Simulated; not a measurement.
# Fe(100) / 2 layers LiF / Al(100): current against voltage

How does Fe(100) / 2 layers LiF / Al(100) conduct as the bias rises, and where does the voltage fall?

Method: plane-wave DFT, PBE+D3(BJ), PAW files, collinear spin; relaxation of a short slab with its lowest layers held; PAW set soft_1, in the first sound run; inputs show where later runs differ.

## 1. Set-up

The cell holds 12 atoms: 4 Fe, 2 F, 2 Li and 4 Al. Its edges and angles: a = 2.866 Å, b = 2.866 Å, c = 33.153 Å, α = 90.0°, β = 90.0°, γ = 90.0°. It derives from LiF and Al and Fe. Vacuum lies along c.

## 2. Relaxing the junction's middle

The distances at the junction aren't known in advance. A short slab of four layers a side finds them cheaply; its lowest layers are held. D3(BJ) dispersion is added in case the barrier binds weakly; it also acts between the metal's atoms, where it tends to overbind.

input.yaml

```yaml
crystal:
  lattice:
    - [2.8665, 0.0, 0.0]
    - [0.0, 2.8665, 0.0]
    - [0.0, 0.0, 33.1532977724]
  atoms:
    - { symbol: Fe, position: [0.5, 0.5, 0.1809774714], spin: 3.0 }
    - { symbol: Fe, position: [0.0, 0.0, 0.2242084649], spin: 3.0 }
    - { symbol: Fe, position: [0.5, 0.5, 0.2674394584], spin: 3.0 }
    - { symbol: Fe, position: [0.0, 0.0, 0.3106704519], spin: 3.0 }
    - { symbol: F, position: [0.0, 0.0, 0.3981428964] }
    - { symbol: Li, position: [0.5, 0.5, 0.3981428964] }
    - { symbol: F, position: [0.5, 0.5, 0.4584438065] }
    - { symbol: Li, position: [0.0, 0.0, 0.4584438065] }
    - { symbol: Al, position: [0.5, 0.5, 0.5459162511] }
    - { symbol: Al, position: [0.0, 0.0, 0.606788765] }
    - { symbol: Al, position: [0.5, 0.5, 0.6676612789] }
    - { symbol: Al, position: [0.0, 0.0, 0.7285337929] }
magnetization:
  spin_polarized: true
kpoints:
  mp_grid: { grid: [9, 9, 1] }
hamiltonian:
  xc: pbe
  dispersion: d3bj
  pseudopotentials: { kind: paw, paw: { folder: soft_1 } }
scf:
  occupations: { method: fermi_dirac, width: 0.1 }
relax:
  f_tol: 0.03
  max_steps: 80
  constraints: [{ sites: [0, 1] }]
output:
  write_potential: true
  write_density: true
  volumetric_format: npy
```

The run is started by

```console
$ dft run input.yaml --threads 4 --pin off --max-ram 15360MiB --backend cpu --events-out ev --progress --plain --runs-dir out
```

Numbers of over 12 decimals in the logs are rounded to 6 here.

Output:

```text
Engine: dft, aarch64-unknown-linux-gnu
Pseudopotentials: kind: paw
Pseudopotential: Fe, paw, valence charge 16, recommended cutoff 420 eV (normal), soft_1/Fe.paw
Pseudopotential: F, paw, valence charge 7, recommended cutoff 420 eV (normal), soft_1/F.paw
Pseudopotential: Li, paw, valence charge 3, recommended cutoff 420 eV (normal), soft_1/Li.paw
Pseudopotential: Al, paw, valence charge 3, recommended cutoff 420 eV (normal), soft_1/Al.paw
Functional definition: PBE
  parameter kappa = 0.804
  parameter beta = 0.066725
  exchange = pbe_x(kappa = kappa, mu = beta*pi^2/3)
  correlation = pbe_c(beta = beta)
Crystal: 12 atoms, lattice volume = 272.415 Å³
Basis set: ecut = 420 eV, 5315 PW (Γ), exchange–correlation on 40×40×450 points (8 copies of the dense FFT grid, shifted against one another)
Bands: 66, of which v1, the nominal top of the filled ones, is band 48 counted from 1 (47 counted from 0)
Symmetry: 8 space group operations
Space group: P4mm (ITA 99), of the structure as read, at distance tolerance 6.5e-5 Å
Magnetic group: BNS 99.163 (UNI 823), of the structure as read, at distance tolerance 6.5e-5 Å
k-points: 15 of 81
Non-local potential: Fe, projectors of the file, l = 0: 3, l = 1: 2, l = 2: 3, l = 3: 1
Non-local potential: F, projectors of the file, l = 0: 2, l = 1: 2, l = 2: 1
Non-local potential: Li, projectors of the file, l = 0: 3, l = 1: 2, l = 2: 1
Non-local potential: Al, projectors of the file, l = 0: 2, l = 1: 2, l = 2: 1
PAW form: soft (Blöchl's): semilocal exchange-correlation on the pseudo side does not see the compensation charge
PAW one-centre angular grid: Fe, 590 points (default); XC on 64 Gauss nodes
PAW one-centre angular grid: F, 110 points (default); XC on 64 Gauss nodes
PAW one-centre angular grid: Li, 110 points (default); XC on 96 Gauss nodes
PAW one-centre angular grid: Al, 110 points (default); XC on 64 Gauss nodes
Initial density: superposition of atomic densities (neutral atoms: chi_scale 0, normalization atom)
Starting moments: Σ|m| = 12 μB on 4 of 12 sites
Initial wavefunctions: pseudopotential atomic-orbital guess
Functional: x = pbe(κ = 0.804, μ = 0.219515), c = pbe(β = 0.066725)
SCF iter   1: F=—  HF=-22103.844105 eV  |F-HF|=—  |Δ(HF+E_count)|=         —  Δρ=3.15e-2 (↑2.44e-2 ↓3.15e-2)  dr2=3.03e1  dr2_m=4.42e-1  M=11.445 μB ∫|m|=11.566 μB  β_m=0.30  ethr=3.10e-3  ⟨swp⟩=10.8  Hψ=9891  notcnv=0  defer=20
Mixer restart at iter 1: flushing history
preconditioner: auto → LDOS  [metal: Δε(μ)=0.004 eV  Ē_g=7.315 eV  σ=0.100 eV  W_gap=0.01  n_scr=52 (ndim 8)  ℏωp=16.8 eV  f_vac=0.341  D(μ)=7.66/eV (n_scr^D=42)]
spin=Collinear: LDOS preconditioning applied to the charge; magnetization (m = ρ↑ − ρ↓) channel mixes plain (no charge-response kernel on spin).
SCF iter   2: F=—  HF=-22101.758557 eV  |F-HF|=—  |Δ(HF+E_count)|=    2.09e0  Δρ=1.69e-2 (↑1.27e-2 ↓1.69e-2)  dr2=4.82e0  dr2_m=2.82e-1  M=11.482 μB ∫|m|=11.687 μB  β_m=0.40  ethr=3.10e-3  ⟨swp⟩=2.9  Hψ=3695  notcnv=0  defer=90
SCF iter   3: F=—  HF=-22102.689625 eV  |F-HF|=—  |Δ(HF+E_count)|=   9.31e-1  Δρ=9.72e-3 (↑5.38e-3 ↓9.72e-3)  dr2=3.29e0  dr2_m=7.99e-2  M=11.424 μB ∫|m|=11.724 μB  β_m=0.47  ethr=3.10e-3  ⟨swp⟩=2.9  Hψ=3540  notcnv=0  defer=91
SCF iter   4: F=—  HF=-22102.965216 eV  |F-HF|=—  |Δ(HF+E_count)|=   2.76e-1  Δρ=4.96e-3 (↑4.54e-3 ↓4.96e-3)  dr2=2.29e0  dr2_m=2.79e-2  M=11.341 μB ∫|m|=11.704 μB  β_m=0.56  ethr=3.10e-3  ⟨swp⟩=2.3  Hψ=2585  notcnv=0  defer=82
SCF iter   5: F=—  HF=-22103.185739 eV  |F-HF|=—  |Δ(HF+E_count)|=   2.21e-1  Δρ=2.94e-3 (↑2.94e-3 ↓2.46e-3)  dr2=7.40e-2  dr2_m=6.04e-3  M=11.121 μB ∫|m|=11.582 μB  β_m=0.49  ethr=2.38e-3  ⟨swp⟩=2.2  Hψ=2504  notcnv=0  defer=83
SCF iter   6: F=—  HF=-22103.187593 eV  |F-HF|=—  |Δ(HF+E_count)|=         —  Δρ=2.50e-3 (↑2.10e-3 ↓2.50e-3)  dr2=1.17e-1  dr2_m=1.26e-2  M=11.013 μB ∫|m|=11.487 μB  β_m=0.49  ethr=7.70e-5  ⟨swp⟩=2.0  Hψ=3418  notcnv=0  defer=87
SCF iter   7: F=—  HF=-22103.185359 eV  |F-HF|=—  |Δ(HF+E_count)|=   2.23e-3  Δρ=1.36e-3 (↑1.15e-3 ↓1.36e-3)  dr2=1.01e-2  dr2_m=3.75e-3  M=11.032 μB ∫|m|=11.502 μB  β_m=0.74  ethr=7.70e-5  ⟨swp⟩=1.3  Hψ=1990  notcnv=0  defer=89
SCF iter   8: F=—  HF=-22103.185737 eV  |F-HF|=—  |Δ(HF+E_count)|=   3.78e-4  Δρ=2.96e-4 (↑2.61e-4 ↓2.96e-4)  dr2=7.59e-4  dr2_m=7.93e-5  M=11.028 μB ∫|m|=11.501 μB  β_m=0.67  ethr=1.05e-5  ⟨swp⟩=1.8  Hψ=2395  notcnv=0  defer=90
SCF iter   9: F=—  HF=-22103.185694 eV  |F-HF|=—  |Δ(HF+E_count)|=   4.35e-5  Δρ=9.14e-5 (↑8.56e-5 ↓9.14e-5)  dr2=2.76e-4  dr2_m=1.07e-5  M=11.032 μB ∫|m|=11.503 μB  β_m=0.71  ethr=7.90e-7  ⟨swp⟩=2.0  Hψ=2683  notcnv=0  defer=90
SCF iter  10: F=—  HF=-22103.185705 eV  |F-HF|=—  |Δ(HF+E_count)|=   1.16e-5  Δρ=6.15e-5 (↑6.15e-5 ↓4.49e-5)  dr2=3.00e-5  dr2_m=2.26e-6  M=11.031 μB ∫|m|=11.502 μB  β_m=0.65  ethr=2.88e-7  ⟨swp⟩=2.1  Hψ=2495  notcnv=0  defer=90
SCF iter  11: F=—  HF=-22103.185703 eV  |F-HF|=—  |Δ(HF+E_count)|=   1.81e-6  Δρ=2.15e-5 (↑2.15e-5 ↓1.70e-5)  dr2=2.39e-6  dr2_m=3.47e-7  M=11.031 μB ∫|m|=11.502 μB  β_m=0.63  ethr=3.12e-8  ⟨swp⟩=2.1  Hψ=2600  notcnv=0  defer=90
SCF iter  12: F=-22103.185699 eV  HF=-22103.185704 eV  |F-HF|=4.94e-6  |Δ(HF+E_count)|=   9.99e-7  Δρ=1.28e-5 (↑1.00e-5 ↓1.28e-5)  dr2=5.12e-6  dr2_m=6.87e-8  M=11.031 μB ∫|m|=11.502 μB  ethr=2.49e-9  ⟨swp⟩=8.4  Hψ=14362  notcnv=0
WARN: dispersion: an atom stands within reach of a switch of its C6 between two reference coordination numbers of its element: through that C6 alone, e_disp changes by 0.025 eV or more while the distances to its neighbours run over a stretch of 0.05 Å that contains this geometry (sites counted from 0 in the run's list of atoms or, in a supercell that it derives, in that cell's: here a list of 12) — site 0 (Fe): coordination number 5.412 (about 4.92 to 5.90 with every neighbour 0.05 Å farther or nearer), switch near 5.393 between the references 9.138 (weight 0.76) and 1.648 (weight 0.24), e_disp changing by some 0.15 eV; [rest of the remark cut]
SCF 1 converged in 12 iterations: F = -22103.185699 eV  dr2 = 5.12e-6
  greatest PAW one-centre occupation: 1.001 electrons in one spin orbital (limit 2), on the Fe atom at site 3 (counted from 0), in its partial waves of l = 1
relax step   1: F+E_penalty+E_count = -22103.18569938 eV  Δ(F+E_penalty+E_count) = +0.000e0 eV  max|allowed force component| = 2.546e0 eV/Å  Δτ_max = 0.0000 Å  (12 SCF iters, dr2 threshold 2.25e-5 eV, accepted)
Initial density: handed on by an earlier stage of this run
Starting moments: Σ|m| = 12 μB on 4 of 12 sites; this step starts from the density that it was given
Initial wavefunctions: those handed on with the density
[...]
relax step   7: F+E_penalty+E_count = -22103.48537158 eV  Δ(F+E_penalty+E_count) = -4.374e-3 eV  max|allowed force component| = 8.303e-2 eV/Å  Δτ_max = 0.0860 Å  (8 SCF iters, dr2 threshold 1.39e-5 eV, accepted)
SCF iter   1: F=—  HF=-22103.488667 eV  |F-HF|=—  |Δ(HF+E_count)|=         —  Δρ=5.67e-4 (↑5.67e-4 ↓5.55e-4)  dr2=1.30e-2  dr2_m=8.52e-5  M=10.885 μB ∫|m|=11.385 μB  β_m=0.65  ethr=1.18e-4  ⟨swp⟩=2.0  Hψ=3761  notcnv=0  defer=107
preconditioner: auto → LDOS  [metal: Δε(μ)=0.029 eV  Ē_g=6.457 eV  σ=0.100 eV  W_gap=0.07  n_scr=18 (ndim 8)  ℏωp=16.8 eV  f_vac=0.359  D(μ)=7.68/eV (n_scr^D=42)]
spin=Collinear: LDOS preconditioning applied to the charge; magnetization (m = ρ↑ − ρ↓) channel mixes plain (no charge-response kernel on spin).
SCF iter   2: F=—  HF=-22103.486955 eV  |F-HF|=—  |Δ(HF+E_count)|=   1.71e-3  Δρ=2.16e-4 (↑2.04e-4 ↓2.16e-4)  dr2=2.52e-3  dr2_m=1.95e-5  M=10.886 μB ∫|m|=11.386 μB  β_m=0.52  ethr=1.35e-5  ⟨swp⟩=2.0  Hψ=2510  notcnv=0  defer=107
SCF iter   3: F=—  HF=-22103.486922 eV  |F-HF|=—  |Δ(HF+E_count)|=   3.26e-5  Δρ=1.30e-4 (↑1.30e-4 ↓8.10e-5)  dr2=3.67e-4  dr2_m=9.11e-6  M=10.883 μB ∫|m|=11.384 μB  β_m=0.52  ethr=2.63e-6  ⟨swp⟩=1.3  Hψ=2024  notcnv=0  defer=107
SCF iter   4: F=—  HF=-22103.486917 eV  |F-HF|=—  |Δ(HF+E_count)|=   5.17e-6  Δρ=5.80e-5 (↑4.95e-5 ↓5.80e-5)  dr2=1.23e-4  dr2_m=3.32e-6  M=10.883 μB ∫|m|=11.383 μB  β_m=0.50  ethr=3.82e-7  ⟨swp⟩=2.0  Hψ=2588  notcnv=0  defer=107
SCF iter   5: F=—  HF=-22103.486914 eV  |F-HF|=—  |Δ(HF+E_count)|=   3.60e-6  Δρ=3.47e-5 (↑3.47e-5 ↓2.53e-5)  dr2=4.48e-6  dr2_m=1.77e-6  M=10.881 μB ∫|m|=11.382 μB  β_m=0.53  ethr=1.28e-7  ⟨swp⟩=2.0  Hψ=2467  notcnv=0  defer=107
SCF iter   6: F=—  HF=-22103.486913 eV  |F-HF|=—  |Δ(HF+E_count)|=   5.24e-7  Δρ=1.34e-5 (↑1.34e-5 ↓1.05e-5)  dr2=4.16e-7  dr2_m=2.54e-7  M=10.881 μB ∫|m|=11.382 μB  β_m=0.60  ethr=4.67e-9  ⟨swp⟩=2.1  Hψ=2889  notcnv=0  defer=107
SCF iter   7: F=—  HF=-22103.486913 eV  |F-HF|=—  |Δ(HF+E_count)|=   9.44e-8  Δρ=4.38e-6 (↑4.38e-6 ↓2.92e-6)  dr2=7.09e-8  dr2_m=1.91e-8  M=10.881 μB ∫|m|=11.382 μB  β_m=0.56  ethr=4.33e-10  ⟨swp⟩=2.2  Hψ=3101  notcnv=0  defer=107
SCF iter   8: F=-22103.486913 eV  HF=-22103.486913 eV  |F-HF|=3.41e-8  |Δ(HF+E_count)|=   2.36e-9  Δρ=3.42e-6 (↑1.48e-6 ↓3.42e-6)  dr2=4.16e-8  dr2_m=1.20e-8  M=10.881 μB ∫|m|=11.382 μB  ethr=7.39e-11  ⟨swp⟩=6.9  Hψ=12605  notcnv=0
WARN: dispersion: an atom stands within reach of a switch of its C6 between two reference coordination numbers of its element: through that C6 alone, e_disp changes by 0.025 eV or more while the distances to its neighbours run over a stretch of 0.05 Å that contains this geometry (sites counted from 0 in the run's list of atoms or, in a supercell that it derives, in that cell's: here a list of 12) — site 0 (Fe): coordination number 5.335 (about 4.85 to 5.82 with every neighbour 0.05 Å farther or nearer), switch near 5.393 between the references 1.648 (weight 0.97) and 9.138 (weight 0.03), e_disp changing by some 0.15 eV. [rest of the remark cut]
SCF 8 converged in 8 iterations: F = -22103.486913 eV  dr2 = 4.16e-8
relax step   8: F+E_penalty+E_count = -22103.48691321 eV  Δ(F+E_penalty+E_count) = -1.542e-3 eV  max|allowed force component| = 1.460e-2 eV/Å  Δτ_max = 0.0298 Å  (8 SCF iters, accepted)
NSCF: frozen V_eff on 15 k-points
the band table was solved once a step of the walk had ended and its energy, with any forces and stress, was formed, with the checks that follow a solve (10979 applications of the Hamiltonian). They found nothing against the state; the energy, forces and stress were not computed again (output.eigenvalues in the input reference)
WARN: The output density's exchange-correlation potential varies sharply where the density is thin. Do not read a vacuum level from v_tot or v_xc, or from such a field of the output density. On a cell that repeats whose density bears no net charge and no dipole along the vacuum's axis use v_es (v_loc + v_h of the components); under efield.dipole_correction with no amplitude use v_es + v_field, which holds any externa [...]
SCF converged after 8 iterations
Magnetization: 10.8811 μB (53.4406 up, 42.5594 down)
Absolute magnetization: 11.3822 μB (∫|ρ↑−ρ↓|, with the PAW one-centre terms)
Spin contamination: 0.3379 ħ² per cell (⟨S²⟩ above its minimum at these occupations)
Per-site moments (μB) at R_I (Å): [(2.962078, 1.024016), (2.512288, 1.024016), (2.446938, 1.000369), (2.797762, 0.901635), (0.026758, 0.837200), (-0.0017954, 0.788527), (0.000506158, 0.788527), (0.000369628, 0.839452), (2.079640922974248e-5, 1.182431), (1.3736330992502378e-5, 1.182431), (1.1891631098070972e-5, 1.182431), (7.350901649912515e-6, 1.182431)]
Free energy (F): -22103.486913 eV
Harris-Foulkes:  -22103.486913 eV  (|F-HF|=3.41e-8)
Internal energy: -22103.242229 eV  (E = F + TS)
E sigma→0 (E₀):  -22103.364571 eV
Entropy (-TS):   -0.244685 eV (-20.390 meV/atom)
Fermi energy:    3.970168 eV
--- Per-component energies (eV) ---
  E_band       = -2061.152344
  E_kinetic    = 1827.160005
  E_local      = -205533.792190  (includes V_loc(G=0)·N_el)
  E_nonlocal   = 1344.621737
  E_hartree    = 101351.413103
  E_xc         = -758.043958
  E_vxc        = -895.925141  (∫ρ·V_xc dr)
  E_paw        = -7870.023101  (= ΣΔE_a)
  E_vpaw       = -1506.048694  (= ΣTr[D̂ρ^β])
  E_aug_tail   = -0.002080  (compensation charges beyond the density's cutoff)
  E_ewald      = 87538.243747
  E_disp       = -2.819493  (pairwise vdW)
  E_smearing   = -0.244685  (= −TS)
  E_closure    = 0.000000  (closes the sum)
  Σ components = -22103.486913   (vs F -22103.486913, Δ=0.00e0)
--- Forces (eV/Å), atoms counted from 1 ---
  atom   1  Fe    -0.00000000     0.00000000    -0.33997832
  atom   2  Fe     0.00000000     0.00000000     0.36138337
  atom   3  Fe    -0.00000000     0.00000000    -0.00264987
  atom   4  Fe    -0.00000000     0.00000000    -0.01459788
  atom   5  F      0.00000000    -0.00000000     0.00780541
  atom   6  Li    -0.00000000    -0.00000000    -0.00488756
  atom   7  F     -0.00000000    -0.00000000    -0.01381692
  atom   8  Li     0.00000000    -0.00000000     0.00462500
  atom   9  Al    -0.00000000     0.00000000    -0.00324021
  atom  10  Al     0.00000000     0.00000000     0.00460605
  atom  11  Al     0.00000000    -0.00000000     0.00008982
  atom  12  Al     0.00000000    -0.00000000     0.00050291
  max |Σ_I F_I| component: 1.58e-4 eV/Å
--- Band table (eV; the first three rows and the last of 30) ---
  k-point 0 ↑: bands = [... 44 lower, 1.9934, 2.2003, 2.2003, 2.3631, 2.8593, 2.9108, 3.3019, 3.3019, ... 14 higher]
  k-point 1 ↑: bands = [... 44 lower, 2.1289, 2.2918, 2.4293, 2.4728, 2.7589, 2.8164, 3.1399, 3.4475, ... 14 higher]
  k-point 2 ↑: bands = [... 44 lower, 2.3802, 2.5022, 2.6248, 2.6925, 2.7179, 2.7246, 2.8698, 3.4736, ... 14 higher]
  k-point 14 ↓: bands = [... 44 lower, 4.8642, 4.9389, 5.0138, 5.2663, 5.3663, 5.5016, 5.6380, 5.8215, ... 14 higher]
--- Relaxed structure (8 steps of the walk, 8 accepted, 0 SCFs on fresh bases) ---
  F+E_penalty+E_count = -22103.48691321 eV   max|allowed force component| = 1.460e-2 eV/Å
  atoms:
    - { symbol: Fe, position: [0.500000, 0.500000, 0.1809774714] }
    - { symbol: Fe, position: [0.0, 0.0, 0.224208] }
    - { symbol: Fe, position: [0.500000, 0.500000, 0.269350] }
    - { symbol: Fe, position: [-2.602759166400984e-18, 0, 0.309512] }
    - { symbol: F, position: [-5.101186925400271e-17, 0, 0.375442] }
    - { symbol: Li, position: [0.500000, 0.500000, 0.378572] }
    - { symbol: F, position: [0.500000, 0.500000, 0.436231] }
    - { symbol: Li, position: [-3.761068262654228e-17, 0, 0.441706] }
    - { symbol: Al, position: [0.500000, 0.500000, 0.529310] }
    - { symbol: Al, position: [-3.53487189448574e-17, 0, 0.591058] }
    - { symbol: Al, position: [0.500000, 0.500000, 0.654158] }
    - { symbol: Al, position: [-2.757949994775481e-17, 0, 0.716260] }
```

Wall time 1.7 min (4 threads of Arm Neoverse V2, shared host); peak memory 0.95 GiB; 6.6 min of CPU time.

The steps of the relaxation:

```csv
step,energy less that of the first step (eV),largest force component (eV/Å)
1,0.0000,2.5459
2,-0.1225,0.5156
3,-0.1980,0.4010
4,-0.2689,0.1675
5,-0.2865,0.6031
6,-0.2953,0.2668
7,-0.2997,0.0830
8,-0.3012,0.0146
```

Forces are held to the 8 operations that the run works with; a distortion that breaks them can't arise in this run.

The atoms that moved most (Å):

```csv
atom,dx,dy,dz,length
F5,0.000,0.000,-0.753,0.753
F7,0.000,0.000,-0.736,0.736
Li6,0.000,0.000,-0.649,0.649
Li8,0.000,0.000,-0.555,0.555
Al9,0.000,0.000,-0.551,0.551
Al10,0.000,0.000,-0.522,0.522
Al11,0.000,0.000,-0.448,0.448
Al12,0.000,0.000,-0.407,0.407
```

The relaxed structure:

```cif
data_structure
_symmetry_space_group_name_H-M 'P 1'
_symmetry_Int_Tables_number 1
_cell_length_a 2.8665
_cell_length_b 2.8665
_cell_length_c 33.1533
_cell_angle_alpha 90.000
_cell_angle_beta 90.000
_cell_angle_gamma 90.000
_cell_volume 272.41
loop_
_atom_site_label
_atom_site_type_symbol
_atom_site_fract_x
_atom_site_fract_y
_atom_site_fract_z
_atom_site_occupancy
Fe1 Fe 0.50000 0.50000 0.18098 1
Fe2 Fe 0.00000 0.00000 0.22421 1
Fe3 Fe 0.50000 0.50000 0.26935 1
Fe4 Fe 0.00000 0.00000 0.30951 1
F5 F 0.00000 0.00000 0.37544 1
Li6 Li 0.50000 0.50000 0.37857 1
F7 F 0.50000 0.50000 0.43623 1
Li8 Li 0.00000 0.00000 0.44171 1
Al9 Al 0.50000 0.50000 0.52931 1
Al10 Al 0.00000 0.00000 0.59106 1
Al11 Al 0.50000 0.50000 0.65416 1
Al12 Al 0.00000 0.00000 0.71626 1
```

This step gave:

* free energy: -22103.4869 eV
* energy at zero smearing: -22103.3646 eV
* Fermi energy: 3.970 eV
* magnetization: 10.88 μB
* absolute magnetization: 11.38 μB

One spacing between layers goes from 2.90 Å at the start to 2.19 Å. The largest force component on a free atom ends at 0.015 eV/Å, under the tolerance of 0.03, after 8 steps.

[end of part 1 of 2]

[Logs are printed without paths, hosts, clocks, repeated set-up lines and the standing remarks that a program may print on its own settings, such as how far it seeks lower states.]

[Hosts, paths, dates, database ids (printed as entryN), source tags and the programs' standing remarks are cut or masked in the printed files.]
